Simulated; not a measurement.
# Quasiparticle gap of SbAs (honeycomb monolayer), part 2 of 2

How far does one-shot GW move the PBEsol gap of SbAs (honeycomb monolayer)?

PBEsol, then G0W0 on it, plane waves, PAW. Known limits of the many-body steps: finite bands, screening cutoff and k mesh; no spin-orbit coupling in G0W0.

So far. Step 2 (Bands along the symmetry lines): Over mesh and path the gap is 1.305 eV, from k = Γ to k = (0.000, 0.333, 0.000). The least direct gap found is 1.885 eV, at k = Γ. The program's warnings for this run: xc potential rough in thin density. Step 3 (One-shot GW): Over all 7 irreducible mesh points the G0W0 gap is 2.106 eV, from k = Γ to k = (0.000, 0.333, 0.000). The PBEsol gap of this run on the mesh is 1.305 eV.

## 4. Spin-orbit coupling

This run has two-component orbitals with spin-orbit coupling.

This step: DFT, PBEsol with spin-orbit coupling, plane waves, PAW; PAW set soft_1.

input.yaml reads:

```yaml
crystal:
  lattice:
    - [3.7728062046, 0.0, 0.0]
    - [-1.8864031023, 3.2673460168, 0.0]
    - [0.0, 0.0, 26.2]
  atoms:
    - { symbol: As, position: [0.3333333333, 0.6666666667, 0.5288420073] }
    - { symbol: Sb, position: [0.6666666667, 0.3333333333, 0.4711579927] }
  periodic: [true, true, false]
kpoints:
  mp_grid: { grid: [6, 6, 1] }
  band_path:
    path:
      - [0.0, 0.0, 0.0]
      - [0.5, 0.0, 0.0]
      - [0.3333333333, 0.3333333333, 0.0]
      - [0.0, 0.3333333333, 0.0]
    npoints: 1
hamiltonian:
  xc: pbesol
  pseudopotentials: { kind: paw_fr, paw: { folder: soft_1 }, xc_functional: pbe }
scf:
  occupations: { method: fixed }
  n_extra_bands: 8
magnetization:
  noncollinear: true
  spin_orbit: true
output:
  eigenvalues: true
```

Run with:

```bash
dft run input.yaml --threads 8 --pin off --max-ram 17510MiB --backend cpu --events-out ev --progress --plain --runs-dir out
```

Numbers of over 12 decimals in the logs are rounded to 6 here.

The program printed:

```text
[...]
non-collinear run that drives no moment, with spin-orbit: no starting moment large enough to seed its density (crystal.atoms[].spin), no starting occupations that ask for one, no magnetisation constraint and no magnetic field, so the semilocal B_xc is pinned to zero
Crystal: 2 atoms, lattice volume = 322.969 Å³
Basis set: ecut = 420 eV, 6315 PW (Γ)
Bands: 38, of which v1, the nominal top of the filled ones, is band 30 counted from 1 (29 counted from 0)
Symmetry: 6 space group operations + 6 with time reversal
[...]
k-points: 7 of 36 (time reversal used)
Projection manifold: j_resolved (fully-relativistic pseudo-atomic orbitals)
[...]
SCF iter   8: F=-11223.349955 eV  HF=-11223.349955 eV  |F-HF|=1.29e-10  |Δ(HF+E_count)|=   3.69e-7  Δρ=5.60e-6  dr2=6.54e-8  dr2_m=0.00e0 (ungated)  ethr=3.33e-10  |M|=0.00e0 ∫|m|=0.00e0 μB  |m|>n=0.0e0 m-floor=0.0e0 τ_xc=0.0e0  ⟨swp⟩=24.0  Hψ=2219  notcnv=0
SCF 1 converged in 8 iterations: F = -11223.349955 eV  dr2 = 6.54e-8
[...]
SCF converged after 8 iterations
Magnetization: |M| = 0.0000 μB,  M = (+0.0000, +0.0000, +0.0000) μB
Absolute magnetization: 0.0000 μB (∫|m|)
  site 0: m = (+0.0000, +0.0000, +0.0000) μB, |m| = 0.0000 μB  (R = 1.09 Å)
  site 1: m = (+0.0000, +0.0000, +0.0000) μB, |m| = 0.0000 μB  (R = 1.09 Å)
Free energy (F): -11223.349955 eV
[...]
Internal energy: -11223.349955 eV  (E = F + TS)
E sigma→0 (E₀):  -11223.349955 eV
Fermi energy:    -4.842931 eV
[...]
--- Band table (eV; the first three rows and the last of 7) ---
  k-point 0: bands = [... 26 lower, -5.1425, -5.1425, -4.8429, -4.8429, -3.1606, -3.1606, -1.8592 (-1.8592°), -1.8592 (-1.8592°), ... 4 higher]
  k-point 1: bands = [... 26 lower, -5.8567, -5.7919, -5.5296, -5.5287, -2.9764, -2.9500, -1.3842 (-1.3842°), -1.2373 (-1.2373°), ... 4 higher]
  k-point 2: bands = [... 26 lower, -6.5537, -6.5170, -5.9529, -5.8891, -3.7452, -3.6814, -1.6744, -1.6018, ... 4 higher]
  k-point 6: bands = [... 26 lower, -7.3945, -7.2069, -6.9189, -6.8553, -3.6001, -3.5235, -1.4526, -1.2937, ... 4 higher]
  ° read free of the cell's end (the report's vacuum.weakly_bound_levels)
```

It took 5.8 s on 8 threads of Arm Neoverse V1, shared host; peak memory 1.5 GiB; 41 s of CPU time.

Numbers from this step:

```yaml
gap: 1.098 eV
valence_top_at: Γ
conduction_bottom_at: k = (0.000, 0.333, 0.000)
least_direct_gap: 1.682 eV
cell_height: 26.2 Å
thickness_between_outer_atoms: 1.511 Å
ionisation_potential_top_face: 5.000 eV
electron_affinity_top_face: 3.902 eV
```

Over mesh and listed points the gap is 1.098 eV, from k = Γ to k = (0.000, 0.333, 0.000). The least direct gap found is 1.682 eV, at k = Γ. PBEsol+SOC against PBEsol: 1.098 − 1.305 = −0.207 eV, with the same mesh, set of files (read in its fully relativistic form for the spin-orbit run) and cutoff, and both edges at the same k points. The spin-orbit run sees mesh and listed points alone, so its gap is an upper bound: the coupling can move an edge off these points, the more so as this crystal has no centre of inversion, and the change over the zone, its sign included where it is small, is not known.

## 5. The runs together

Each gap is the least one over the points named; times are wall times on shared hosts, not benchmarks. A G0W0 time includes the run's own self-consistent start. Runs with listed points see these and the mesh alone, so an edge that moves elsewhere is missed. Rows marked * are further runs, not shown as steps, whose inputs differ from the G0W0 step on the same start in the columns given; solver thresholds can differ too.

| level | mesh | files, cutoff | bands summed, screening | points | gap (eV) | valence top | conduction bottom | least direct gap (eV) | time |
| --- | --- | --- | --- | --- | --- | --- | --- | --- | --- |
| PBEsol | 6×6×1 | soft_1 PAW, 420 eV | - | mesh and path | 1.305 | Γ | (0.000, 0.333, 0.000) | 1.885 | 2.1 s |
| PBEsol+SOC | 6×6×1 | soft_1 PAW, 420 eV | - | mesh and listed points | 1.098 | Γ | (0.000, 0.333, 0.000) | 1.682 | 5.8 s |
| G0W0@PBEsol* | 6×6×1 | soft_1 PAW, 420 eV | 207, 41 eV | all 7 irreducible mesh points | 1.933 | Γ | (0.000, 0.333, 0.000) | 2.766 | 27 s |
| G0W0@PBEsol | 6×6×1 | soft_1 PAW, 420 eV | 491, 75 eV | all 7 irreducible mesh points | 2.106 | Γ | (0.000, 0.333, 0.000) | 2.885 | 2.7 min |

## 6. Results

| Quantity | Value |
| --- | --- |
| PBEsol gap over mesh and path | 1.305 eV, from k = Γ to k = (0.000, 0.333, 0.000) |
| G0W0@PBEsol gap over all 7 irreducible mesh points | 2.106 eV, from k = Γ to k = (0.000, 0.333, 0.000) |
| PBEsol+SOC gap over mesh and listed points | 1.098 eV |
| GW settings | 6×6×1 mesh, 476 empty bands, screening to 75 eV, PAW set soft_1 files |
| known limits | finite bands, screening cutoff and k mesh; no spin-orbit coupling in G0W0 |

Over all 7 irreducible mesh points the G0W0 gap is 2.106 eV, from k = Γ to k = (0.000, 0.333, 0.000). The PBEsol gap of this run on the mesh is 1.305 eV. The two states that bound the G0W0 gap lie that far apart at the start, so the correction of the gap is 2.106 − 1.305 = +0.801 eV. The valence state moves by −5.407 − (−5.019) = −0.388 eV and the conduction state by −3.301 − (−3.715) = +0.414 eV, on the run's own scale; with 207 bands the edge states move by −0.029 and +0.599 eV, so the split between the edges depends on the bands and cutoff. Both edges that PBEsol shows over mesh and path lie at k points where levels were corrected. Levels at other points were not corrected, so a lower G0W0 gap elsewhere in the zone is not ruled out. From 207 bands and 41 eV to 491 bands and 75 eV the gap moves by 2.106 − 1.933 = +0.173 eV; bands and screening cutoff rise together, so their parts are not told apart. Two runs can't test a law of convergence, so the limit is not known. PBEsol+SOC against PBEsol: 1.098 − 1.305 = −0.207 eV, with the same mesh, set of files (read in its fully relativistic form for the spin-orbit run) and cutoff, and both edges at the same k points. The spin-orbit run sees mesh and listed points alone, so its gap is an upper bound: the coupling can move an edge off these points, the more so as this crystal has no centre of inversion, and the change over the zone, its sign included where it is small, is not known. What spin-orbit coupling does to the G0W0 levels was not computed, so no sum with the G0W0 gap is formed. The G0W0 runs are scalar-relativistic. No pair of G0W0 runs that differ in the mesh alone is shown (6×6×1 is a supercell whose nearest images lie 23 Å apart), so the error from the mesh is not known here. G0W0 is shown with one set of atomic data (soft_1 PAW), so the error from the files is not known here.

[Paths, hosts, dates, memory and timing lines, banners, echoed tables and standing remarks are left out of the program output.]

[Logs are printed without paths, hosts, clocks, repeated set-up lines and the standing remarks that a program may print on its own settings, such as how far it seeks lower states.]

[Runs of the session that timed out or met a known fault of the program may be left out.]

[Cells called generated may have been cut or substituted from an entry of the Crystallography Open Database or the Materials Project.]

[Hosts, paths, dates, database ids (printed as entryN), source tags and the programs' standing remarks are cut or masked in the printed files.]
